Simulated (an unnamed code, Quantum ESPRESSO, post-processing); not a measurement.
# honeycomb ZnS, 1 layer: response to a perpendicular field, part 5 of 5

How does honeycomb ZnS, 1 layer respond to a gate-like field without added charge?

Quantum ESPRESSO 7.5; plane-wave DFT, RPBE, GBRV ultrasoft pseudopotentials made under PBE; geometry and cross-check by the unnamed code with PAW datasets.

So far. Step 13 (Band structure: field -0.2 V/Å): Upper empty bands that drop with the field can be states of the vacuum, held by the sawtooth; they depend on the cell's width. Step 13 (Band structure: field -0.2 V/Å): Along this path the valence top lies at Γ and the conduction bottom at Γ.

## (14) Density by pp.x

plot_num = 0 writes the valence density.

Contents of f0.rho.in:

```
&inputpp
  prefix = 'f0'
  outdir = './out'
  filplot = 'f0.rho.dat'
  plot_num = 0
/
```

The run is started by

```console
$ OMP_NUM_THREADS=1 mpirun -n 4 pp.x -in f0.rho.in > f0.rho.out
```

Numbers of over 12 decimals in the logs are rounded to 6 here.

The log of the run:

```text
[banner, memory and clock lines left out]
Program POST-PROC v.7.5 starts

          URL

     ./out/f0.save/

     IMPORTANT: XC functional enforced from input :
     Exchange-correlation= RPBE
                           (   1   4  44   4   0   0   0)
     Any further DFT definition will be discarded
     Please, verify this is what you really want

     negative rho (up, down):  5.504E-04 0.000E+00

     Adding external electric field

     Computed dipole along edir(3) :
        Dipole               -0.0000 Ry au,         -0.0000 Debye
        Dipole field         -0.0000 Ry au,

        Potential amp.        0.0000 Ry
        Total length         30.8403 bohr

     Calling punch_plot, plot_num =   0
     Writing data to file  f0.rho.dat
     Message from routine chdens:
     namelist plot not found or invalid, exiting

Note: The following floating-point exceptions are signalling: IEEE_UNDERFLOW_FLAG
Note: The following floating-point exceptions are signalling: IEEE_UNDERFLOW_FLAG
Note: The following floating-point exceptions are signalling: IEEE_UNDERFLOW_FLAG
Note: The following floating-point exceptions are signalling: IEEE_UNDERFLOW_FLAG
```

This step gave:

| Quantity | Value |
| --- | --- |
| electrons by integration | 26.00 e |

Mean over planes. The valence density, planar mean by z:

| z (Å) | valence density, planar mean (e/Å³) |
| --- | --- |
| 5.0 | 1.0e-4 |
| 5.5 | 4.4e-4 |
| 6.0 | 0.00176 |
| 6.5 | 0.00731 |
| 7.0 | 0.0316 |
| 7.5 | 0.135 |
| 8.0 | 0.595 |
| 8.5 | 2.59 |
| 9.0 | 0.595 |
| 9.5 | 0.135 |
| 10.0 | 0.0316 |
| 10.5 | 0.00731 |
| 11.0 | 0.00175 |
| 11.5 | 4.4e-4 |
| 12.0 | 1.0e-4 |

Valence density in the ca plane at fractional y = 0.333, with atoms of S within 0.2 Å of it. It is the smooth field of the valence electrons, not physical close to the nuclei.

Values in units of 1e-1 e/Å³, 6 rows by 16 columns, each cell a mean:
```
0.0 0.0 0.0 0.0 0.0 0.0 0.4 4.6 5.9 0.7 0.0 0.0 0.0 0.0 0.0 0.0
0.0 0.0 0.0 0.0 0.0 0.0 0.7 7.8 9.2 1.5 0.0 0.0 0.0 0.0 0.0 0.0
0.0 0.0 0.0 0.0 0.0 0.0 0.6 7.4 8.6 1.3 0.0 0.0 0.0 0.0 0.0 0.0
0.0 0.0 0.0 0.0 0.0 0.0 0.3 3.0 3.8 0.5 0.0 0.0 0.0 0.0 0.0 0.0
0.0 0.0 0.0 0.0 0.0 0.0 0.1 1.2 1.5 0.2 0.0 0.0 0.0 0.0 0.0 0.0
0.0 0.0 0.0 0.0 0.0 0.0 0.2 1.4 1.8 0.3 0.0 0.0 0.0 0.0 0.0 0.0
```
Columns run along c (17.0 Å), rows up along a (3.9 Å). Atoms in or near the plane, at fractional coordinates: S at (0.50, 0.67).

The density integrates to 26.000 electrons, as the 26 of the input ask.

## (15) Density by pp.x

Contents of f2.rho.in:

```
&inputpp
  prefix = 'f2'
  outdir = './out'
  filplot = 'f2.rho.dat'
  plot_num = 0
/
```

The run is started by

```console
$ OMP_NUM_THREADS=1 mpirun -n 4 pp.x -in f2.rho.in > f2.rho.out
```

## (16) Charge moved by a field of 0.2 V/Å

Numbers from this step:

- largest charge moved across a plane: 0.001024 e/Å²
- dipole step: -0.5130 eV

The planar mean by z:

| z (Å) | planar mean (e/Å³) |
| --- | --- |
| 2 | 2.1e-8 |
| 3 | 2.0e-7 |
| 4 | 2.0e-6 |
| 5 | 1.8e-5 |
| 6 | 1.2e-4 |
| 7 | 5.9e-4 |
| 8 | 2.3e-4 |
| 9 | -2.5e-4 |
| 10 | -5.8e-4 |
| 11 | -1.1e-4 |
| 12 | -1.5e-5 |
| 13 | -1.4e-6 |
| 14 | -1.2e-7 |
| 15 | -1.1e-8 |

The running integral, electrons below z by z:

z (Å), running integral, electrons below z (e/Å²) and a bar:
```
      3.0    0.00000 
      3.5    0.00000 
      4.0    0.00000 
      4.5    0.00000 
      5.0    0.00001 
      5.5    0.00003 #
      6.0    0.00007 ##
      6.5    0.00017 #####
      7.0    0.00040 ############
      7.5    0.00077 #######################
      8.0    0.00101 ##############################
      8.5    0.00102 ##############################
      9.0    0.00098 #############################
      9.5    0.00067 ####################
     10.0    0.00032 #########
     10.5    0.00013 ####
     11.0    0.00005 #
     11.5    0.00002 #
     12.0    0.00001 
     12.5    0.00000 
     13.0    0.00000 
     13.5    0.00000 
     14.0    0.00000
```

## (17) Polarisability from the dipole between 0 and 0.1 V/A

This step gave:

```
change of slope in the vacuum : 0.09999 eV/Å
polarisability a cell         : 2.671 Å³
sheet polarisability 4πα/A    : 2.564 Å
```

Change of the potential energy, second field less first against z:

| z (Å) | change of the potential energy, second field less first (eV) |
| --- | --- |
| 0.0 | -0.360 |
| 0.5 | -0.671 |
| 1.0 | -0.621 |
| 1.5 | -0.571 |
| 2.0 | -0.521 |
| 2.5 | -0.471 |
| 3.0 | -0.421 |
| 3.5 | -0.371 |
| 4.0 | -0.321 |
| 4.5 | -0.271 |
| 5.0 | -0.221 |
| 5.5 | -0.172 |
| 6.0 | -0.124 |
| 6.5 | -0.0783 |
| 7.0 | -0.0395 |
| 7.5 | -0.0138 |
| 8.0 | -0.00390 |
| 8.5 | 0 |
| 9.0 | 0.00391 |
| 9.5 | 0.0140 |
| 10.0 | 0.0402 |
| 10.5 | 0.0793 |
| 11.0 | 0.125 |
| 11.5 | 0.173 |
| 12.0 | 0.223 |
| 12.5 | 0.273 |
| 13.0 | 0.323 |
| 13.5 | 0.372 |
| 14.0 | 0.422 |
| 14.5 | 0.472 |
| 15.0 | 0.522 |
| 15.5 | 0.572 |
| 16.0 | 0.622 |
| 16.5 | 0.602 |

## (18) Dipole against field

Dipole along the normal, dipole moment against applied field:

| applied field (V/Å) | dipole along the normal, dipole moment (e·Å) |
| --- | --- |
| -0.200 | -0.0371 |
| 0.000 | 0 |
| 0.100 | 0.0186 |
| 0.200 | 0.0371 |

## (19) Cross-check with the unnamed code: field 0.1 V/Å

A second code with its own PAW datasets, on the same atoms.

Level of this step: plane-wave DFT, PBE, unnamed-code PAW (unnamed code).

Contents of input.yaml:

```yaml
crystal:
  lattice:
    - [3.8881938305, 0.0, 0.0]
    - [-1.9440969153, 3.3672746321, 0.0]
    - [0.0, 0.0, 17.0]
  atoms:
    - { symbol: S, position: [0.6666666667, 0.3333333333, 0.5000000431] }
    - { symbol: Zn, position: [0.3333333333, 0.6666666667, 0.4999999569] }
kpoints:
  mp_grid: { grid: [12, 12, 1] }
hamiltonian:
  xc: pbe
scf:
  occupations: { method: fermi_dirac, width: 0.054 }
  convergence: { dr2_threshold: 1.0e-09 }
efield:
  axis: 3
  dipole_correction: true
  ramp_position: 0.97
  ramp_width: 0.04
  amplitude: 0.1
output:
  write_potential: true
  write_density: true
  volumetric_format: npy
```

The run is started by

```console
$ dft run input.yaml --threads 4 --pin off --max-ram 8192MiB --backend cpu --events-out ev --progress --plain --runs-dir out
```

The log of the run:

```text
[...]
Crystal: 2 atoms, lattice volume = 222.574 Å³
Basis set: ecut = 420 eV, 4401 PW (Γ)
Bands: 13, of which v1, the nominal top of the filled ones, is band 9 counted from 1 (8 counted from 0)
Symmetry: 6 space group operations
k-points: 19 of 144 (time reversal used)
[...]
SCF iter   1: F=—  HF=-4222.908584 eV  |F-HF|=—  |Δ(HF+E_count)|=         —  Δρ=2.17e-2  dr2=1.94e0  ethr=3.10e-3  p=0.018 e·Å  D=1.47e-2 V/Å  ΔV_dip=-0.25 eV  dr2_dipole=5.47e-8  V_vac-E_F(+/−)=6.03/4.73 eV  ⟨swp⟩=7.2  Hψ=1716  notcnv=0
[...]
SCF iter  10: F=-4222.282420 eV  HF=-4222.282420 eV  |F-HF|=1.82e-12  |Δ(HF+E_count)|=  4.43e-10  Δρ=9.59e-8  dr2=1.86e-11  ethr=2.85e-12  p=0.019 e·Å  D=1.51e-2 V/Å  ΔV_dip=-0.26 eV  dr2_dipole=5.78e-14  V_vac-E_F(+/−)=5.35/4.05 eV  ⟨swp⟩=1.0  Hψ=740  notcnv=0
SCF 1 converged in 10 iterations: F = -4222.282420 eV  dr2 = 1.86e-11
[...]
WARN: The output density's exchange-correlation potential varies sharply where the density is thin. Do not read a vacuum level from v_tot or v_xc, or from such a field of the output density. On a cell that repeats whose density bears no net charge and no dipole along the vacuum's axis use v_es (v_loc + v_h of the components); under efield.dipole_correction with no amplitude use v_es + v_field, which holds any externa [...]
SCF converged after 10 iterations
Free energy (F): -4222.282420 eV
[...]
Internal energy: -4222.282420 eV  (E = F + TS)
E sigma→0 (E₀):  -4222.282420 eV
Fermi energy:    -2.716107 eV
Dipole field:    D = 0.015105 V/Å  (p = 0.018580 e·Å, saw-weighted, corrected)
Work function:   not extracted (applied field tilts the vacuum); planar V_es + V_field profile in the machine report
[...]
--- Band table (eV; the first three rows and the last of 19) ---
  k-point 0: bands = [... 5 lower, -9.5396, -5.5877, -4.0284, -4.0284, -1.4840, 1.3141, 1.7653, 2.2973]
  k-point 1: bands = [... 5 lower, -9.5363, -5.5175, -4.5147, -4.1496, -1.0496, 1.4027, 1.8213, 2.3828]
  k-point 2: bands = [... 5 lower, -9.5270, -5.4619, -5.3175, -4.4584, -0.3254, 1.6002, 1.9385, 2.5637]
  k-point 18: bands = [... 5 lower, -9.2630, -7.9777, -7.0085, -4.1100, 0.8706, 2.4657, 3.6298, 4.6485]
```

It took 4.5 s on 4 threads; peak memory 0.42 GiB; 15 s of CPU time.

This step gave:

* free energy: -4222.2824 eV
* Fermi energy: -2.716 eV
* gap by band count: 2.544 eV
* dipole along the normal: 0.01858 e·Å

At 0.1 V/Å the unnamed code's dipole is 0.0186 e Å against 0.0186 from pw.x, under another functional.

## (20) The same in the unnamed code: field -0.1 V/Å

input.yaml is the input of step 19 with these lines changed:

```diff
@@ -20,3 +20,3 @@
   ramp_width: 0.04
-  amplitude: 0.1
+  amplitude: -0.1
 output:
```

The log of the run:

```text
[...]
Crystal: 2 atoms, lattice volume = 222.574 Å³
Basis set: ecut = 420 eV, 4401 PW (Γ)
Bands: 13, of which v1, the nominal top of the filled ones, is band 9 counted from 1 (8 counted from 0)
Symmetry: 6 space group operations
k-points: 19 of 144 (time reversal used)
[...]
--- Band table (eV; the first three rows and the last of 19) ---
  k-point 0: bands = [... 5 lower, -9.5685, -5.6166, -4.0573, -4.0573, -1.5129, 1.2923, 1.7379, 2.3422]
  k-point 1: bands = [... 5 lower, -9.5651, -5.5463, -4.5435, -4.1785, -1.0784, 1.3804, 1.7947, 2.4254]
  k-point 2: bands = [... 5 lower, -9.5559, -5.4908, -5.3464, -4.4873, -0.3543, 1.5752, 1.9137, 2.5874]
  k-point 18: bands = [... 5 lower, -9.2919, -8.0065, -7.0374, -4.1388, 0.8417, 2.4368, 3.6009, 4.6198]
[key lines of the parts left out:]
SCF converged after 10 iterations
Free energy (F): -4222.282421 eV
Fermi energy:    -2.744969 eV
Dipole field:    D = -0.015112 V/Å  (p = -0.018588 e·Å, saw-weighted, corrected)
```

Elapsed: 4.7 s, on 4 threads; peak memory 0.42 GiB; 15 s of CPU time.

This step gave:

* Fermi energy: -2.745 eV
* dipole along the normal: -0.01859 e·Å

## (21) Dipole against field, the unnamed code

The dipole along the normal, dipole moment by applied field:

| applied field (V/Å) | dipole along the normal, dipole moment (e·Å) |
| --- | --- |
| -0.1000 | -0.0186 |
| 0.0000 | -4.7e-6 |
| 0.1000 | 0.0186 |

## (22) Ground state, with ecutwfc = 26 and ecutrho = 130

How much does a setting matter? One run is repeated with a change.

Level of this step: plane-wave DFT, RPBE, GBRV ultrasoft pseudopotentials made under PBE (Quantum ESPRESSO 7.5). input_dft overrides the functional of the files.

Contents of f1.w0.in:

```
&control
  prefix = 'f1.w0'
  outdir = './out'
  pseudo_dir = './pseudo'
  calculation = 'scf'
  tprnfor = .true.
  tefield = .true.
  dipfield = .true.
/
&system
  ibrav = 0
  nat = 2
  ntyp = 2
  ecutwfc = 26
  ecutrho = 130
  input_dft = 'rpbe'
  occupations = 'smearing'
  smearing = 'fd'
  degauss = 0.004
  edir = 3
  emaxpos = 0.97
  eopreg = 0.04
  eamp = 0.00194469
/
&electrons
  conv_thr = 1e-09
  mixing_beta = 0.4
  electron_maxstep = 120
  mixing_mode = 'plain'
/
ATOMIC_SPECIES
  S   32.0600  s_pbe_v1.4.uspp.F.UPF
  Zn  65.3800  zn_pbe_v1.uspp.F.UPF
CELL_PARAMETERS angstrom
  3.88819383050758 -0.00000000000000 0.00000000000000
  -1.94409691525379 3.36727463205749 -0.00000000000000
  0.00000000000000 0.00000000000000 17.00000000000000
ATOMIC_POSITIONS crystal
  S   0.666666666667 0.333333333333 0.500000043107
  Zn  0.333333333333 0.666666666667 0.499999956893
K_POINTS automatic
  12 12 1 0 0 0
```

The run is started by

```console
$ OMP_NUM_THREADS=1 mpirun -n 4 pw.x -nk 4 -in f1.w0.in > f1.w0.out
```

The log of the run:

```text
[banner, memory and clock lines left out]
Program PWSCF v.7.5 starts
[citation notice left out]

[...]
bravais-lattice index     =            0
     lattice parameter (alat)  =       7.3476  a.u.
     unit-cell volume          =    1502.0070 (a.u.)^3
     number of atoms/cell      =            2
     number of atomic types    =            2
     number of electrons       =        26.00
     number of Kohn-Sham states=           17
     kinetic-energy cutoff     =      26.0000  Ry
     charge density cutoff     =     130.0000  Ry
     scf convergence threshold =      1.0E-09
     mixing beta               =       0.4000
     number of iterations used =            8  plain     mixing
     Exchange-correlation= RPBE
                           (   1   4  44   4   0   0   0)

[...]
PseudoPot. # 1 for S  read from file:
     ./pseudo/s_pbe_v1.4.uspp.F.UPF
     Pseudo is Ultrasoft + core correction, Zval =  6.0
     Generated by new atomic code, or converted to UPF format
     Using radial grid of  907 points,  6 beta functions with:
                l(1) =   0
                l(2) =   0
                l(3) =   1
                l(4) =   1
                l(5) =   2
                l(6) =   2
     Q(r) pseudized with  8 coefficients,  rinner =    1.300   1.300   1.300
                                                       1.300   1.300

     PseudoPot. # 2 for Zn read from file:
     ./pseudo/zn_pbe_v1.uspp.F.UPF
     Pseudo is Ultrasoft, Zval = 20.0
     Generated by new atomic code, or converted to UPF format
     Using radial grid of  943 points,  6 beta functions with:
                l(1) =   0
                l(2) =   0
                l(3) =   1
                l(4) =   1
                l(5) =   2
                l(6) =   2
     Q(r) pseudized with  8 coefficients,  rinner =    1.100   1.100   1.100
                                                       1.100   1.100

     atomic species   valence    mass     pseudopotential
     S                 6.00    32.06000     S ( 1.00)
     Zn               20.00    65.38000     Zn( 1.00)

     No symmetry found

[...]
number of k points=    74  Fermi-Dirac smearing, width (Ry)=  0.0040
[...]
Dense  grid:    37611 G-vectors     FFT dimensions: (  27,  27, 120)

     Smooth grid:    26823 G-vectors     FFT dimensions: (  24,  24, 108)

     Initial potential from superposition of free atoms

     starting charge      25.9998, renormalised to      26.0000

     negative rho (up, down):  6.611E-04 0.000E+00

     Adding external electric field

     Computed dipole along edir(3) :
        Dipole                0.0000 Ry au,          0.0000 Debye
        Dipole field          0.0000 Ry au,

        E field amplitude [Ha a.u.]:  1.9447E-03
        Potential amp.        0.1199 Ry
        Total length         30.8403 bohr

     Starting wfcs are   17 randomized atomic wfcs

     Self-consistent Calculation

     iteration #  1     ecut=    26.00 Ry     beta= 0.40
     Davidson diagonalization with overlap
     ethr =  1.00E-02,  avg # of iterations =  6.8

     Threshold (ethr) on eigenvalues was too large:
     Diagonalizing with lowered threshold

     Davidson diagonalization with overlap
     ethr =  7.24E-04,  avg # of iterations =  1.8

     negative rho (up, down):  5.325E-04 0.000E+00

     Adding external electric field

     Computed dipole along edir(3) :
        Dipole                0.0361 Ry au,          0.0917 Debye
        Dipole field          0.0003 Ry au,

        E field amplitude [Ha a.u.]:  1.9447E-03
        Potential amp.        0.1013 Ry
        Total length         30.8403 bohr

     total energy              =    -485.53761362 Ry
     estimated scf accuracy    <       0.20377380 Ry

     iteration #  2     ecut=    26.00 Ry     beta= 0.40
[...]
negative rho (up, down):  4.904E-04 0.000E+00

[...]
Dipole                0.0321 Ry au,          0.0817 Debye
[...]
E field amplitude [Ha a.u.]:  1.9447E-03
[...]
total energy              =    -485.58638003 Ry
     estimated scf accuracy    <       0.02072000 Ry

     iteration #  3     ecut=    26.00 Ry     beta= 0.40
[...]
negative rho (up, down):  4.678E-04 0.000E+00

[...]
Dipole                0.0339 Ry au,          0.0862 Debye
[...]
E field amplitude [Ha a.u.]:  1.9447E-03
[...]
total energy              =    -485.58907544 Ry
     estimated scf accuracy    <       0.00321269 Ry

     iteration #  4     ecut=    26.00 Ry     beta= 0.40
[...]
negative rho (up, down):  4.728E-04 0.000E+00

[...]
Dipole                0.0359 Ry au,          0.0912 Debye
[...]
E field amplitude [Ha a.u.]:  1.9447E-03
[...]
total energy              =    -485.58930034 Ry
     estimated scf accuracy    <       0.00057210 Ry

     iteration #  5     ecut=    26.00 Ry     beta= 0.40
[...]
negative rho (up, down):  4.803E-04 0.000E+00

[...]
Dipole                0.0356 Ry au,          0.0904 Debye
[...]
E field amplitude [Ha a.u.]:  1.9447E-03
[...]
total energy              =    -485.58936217 Ry
     estimated scf accuracy    <       0.00010564 Ry

     iteration #  6     ecut=    26.00 Ry     beta= 0.40
[...]
negative rho (up, down):  4.891E-04 0.000E+00

[...]
Dipole                0.0353 Ry au,          0.0896 Debye
[...]
E field amplitude [Ha a.u.]:  1.9447E-03
[...]
total energy              =    -485.58938553 Ry
     estimated scf accuracy    <       0.00000176 Ry

     iteration #  7     ecut=    26.00 Ry     beta= 0.40
[...]
negative rho (up, down):  4.952E-04 0.000E+00

[...]
Dipole                0.0353 Ry au,          0.0898 Debye
[...]
E field amplitude [Ha a.u.]:  1.9447E-03
[...]
total energy              =    -485.58938617 Ry
     estimated scf accuracy    <       0.00000040 Ry

     iteration #  8     ecut=    26.00 Ry     beta= 0.40
[...]
negative rho (up, down):  4.995E-04 0.000E+00

[...]
Dipole                0.0354 Ry au,          0.0899 Debye
[...]
E field amplitude [Ha a.u.]:  1.9447E-03
[...]
total energy              =    -485.58938617 Ry
     estimated scf accuracy    <       0.00000017 Ry

     iteration #  9     ecut=    26.00 Ry     beta= 0.40
[...]
negative rho (up, down):  5.021E-04 0.000E+00

[...]
Dipole                0.0354 Ry au,          0.0899 Debye
[...]
E field amplitude [Ha a.u.]:  1.9447E-03
[...]
total energy              =    -485.58938621 Ry
     estimated scf accuracy    <       0.00000001 Ry

     iteration # 10     ecut=    26.00 Ry     beta= 0.40
[...]
negative rho (up, down):  5.063E-04 0.000E+00

[...]
Dipole                0.0354 Ry au,          0.0899 Debye
[...]
E field amplitude [Ha a.u.]:  1.9447E-03
[...]
End of self-consistent calculation

          k = 0.0000 0.0000 0.0000 (  3323 PWs)   bands (ev):

  -129.0787 -83.0596 -82.9423 -82.9423 -15.7855 -10.1209 -10.1209  -9.5959
    -9.5959  -9.4689  -5.2805  -3.7922  -3.7922  -1.0305   1.2866   1.8036
     2.1569

          k = 0.0000 0.0962 0.0000 (  3325 PWs)   bands (ev):

  -129.0787 -83.0505 -82.9485 -82.9451 -15.7457 -10.1196 -10.1127  -9.6004
    -9.5959  -9.4609  -5.2127  -4.2528  -3.9098  -0.6255   1.3820   1.8687
     2.2527

[...]
the Fermi energy is    -2.4216 ev

!    total energy              =    -485.58938622 Ry
     estimated scf accuracy    <          7.0E-10 Ry
     smearing contrib. (-TS)   =      -0.00000000 Ry
     internal energy E=F+TS    =    -485.58938622 Ry

     The total energy is F=E-TS. E is the sum of the following terms:
     one-electron contribution =   -1235.61350259 Ry
     hartree contribution      =     614.71520017 Ry
     xc contribution           =     -50.70246580 Ry
     ewald contribution        =     186.01150911 Ry
     electric field correction =      -0.00012711 Ry

     convergence has been achieved in  10 iterations

     negative rho (up, down):  5.063E-04 0.000E+00

     Forces acting on atoms (cartesian axes, Ry/au):

     atom    1 type  1   force =     0.00000021    0.00000040   -0.00092064
     atom    2 type  2   force =    -0.00000021   -0.00000040    0.00092064

     Total force =     0.001302     Total SCF correction =     0.000016

[...]
```

The changed values were drawn from a wide range, not chosen for quality; the comparison shows what they did here together.

Beside the run it was changed from:

| quantity | this run | unchanged run | difference |
| --- | --- | --- | --- |
| dipole along the normal (e·Å) | 0.01872 | 0.01855 | 1.7e-4 |
| free energy (eV) | -6606.780 | -6610.585 | 3.8 |
| SCF iterations | 10 | 9 |  |

The free energy moves by +1.9e+03 meV an atom.

This run starts from superposed atoms, the unchanged one from a saved density, so their iteration counts don't compare.

The physical values in this table move by up to 0.9 %.

## (23) The arithmetic

α = Δp/E = (0.01855 − (0.00000)) e Å / 0.1 V/Å = 0.1855 e Å²/V; times e/(4πε₀) = 14.40 V Å this is 2.671 Å³. With A = 13.093 Å², 4πα/A = 2.564 Å.

## (24) What came out

| Quantity | Value |
| --- | --- |
| polarisability along the normal, a cell | 2.67 Å³ |
| sheet polarisability 4πα/A | 2.56 Å |
| dipole without a field | 0 e·Å |
| Kohn-Sham ionisation potential, upper face | 5.93 eV |
| gap along the path at 0 V/Å | 2.67 eV |
| gap along the path at 0.2 V/Å | 2.66 eV |
| gap along the path at -0.2 V/Å | 2.66 eV |

In words: The sheet answers a field with a polarisability of 2.67 Å³ a cell, or 4πα/A = 2.56 Å (RPBE, GBRV ultrasoft (made under PBE)). In pw.x the dipole follows the field linearly over the range tried. A perfect conductor 2.56 Å thick would screen alike; the outer atoms lie 0.00 Å apart. At 0.1 V/Å the sheet takes 0.256 eV off the potential drop. At 0.2 V/Å the gap along the path is unchanged within 0.01 eV. Quantum ESPRESSO and the unnamed code give 2.671 and 2.676 Å³ for the polarisability (pw.x from 0 and 0.1 V/Å, the unnamed code from ±0.1 V/Å, under PBE), which agree. The ions stay at their zero-field places, so this is the electrons' response alone. Semilocal gaps are too small, and in strong fields empty levels can belong to the vacuum.

[Logs are printed without paths, hosts, clocks, repeated set-up lines and the standing remarks that a program may print on its own settings, such as how far it seeks lower states.]

[Hosts, paths, dates, database ids (printed as entryN), source tags and the programs' standing remarks are cut or masked in the printed files.]

[Maps of the electrostatic potential energy from the unnamed code leave out the sawtooth potential of an applied field or a dipole correction, so their vacuum need not be flat; planar profiles and work functions include it.]
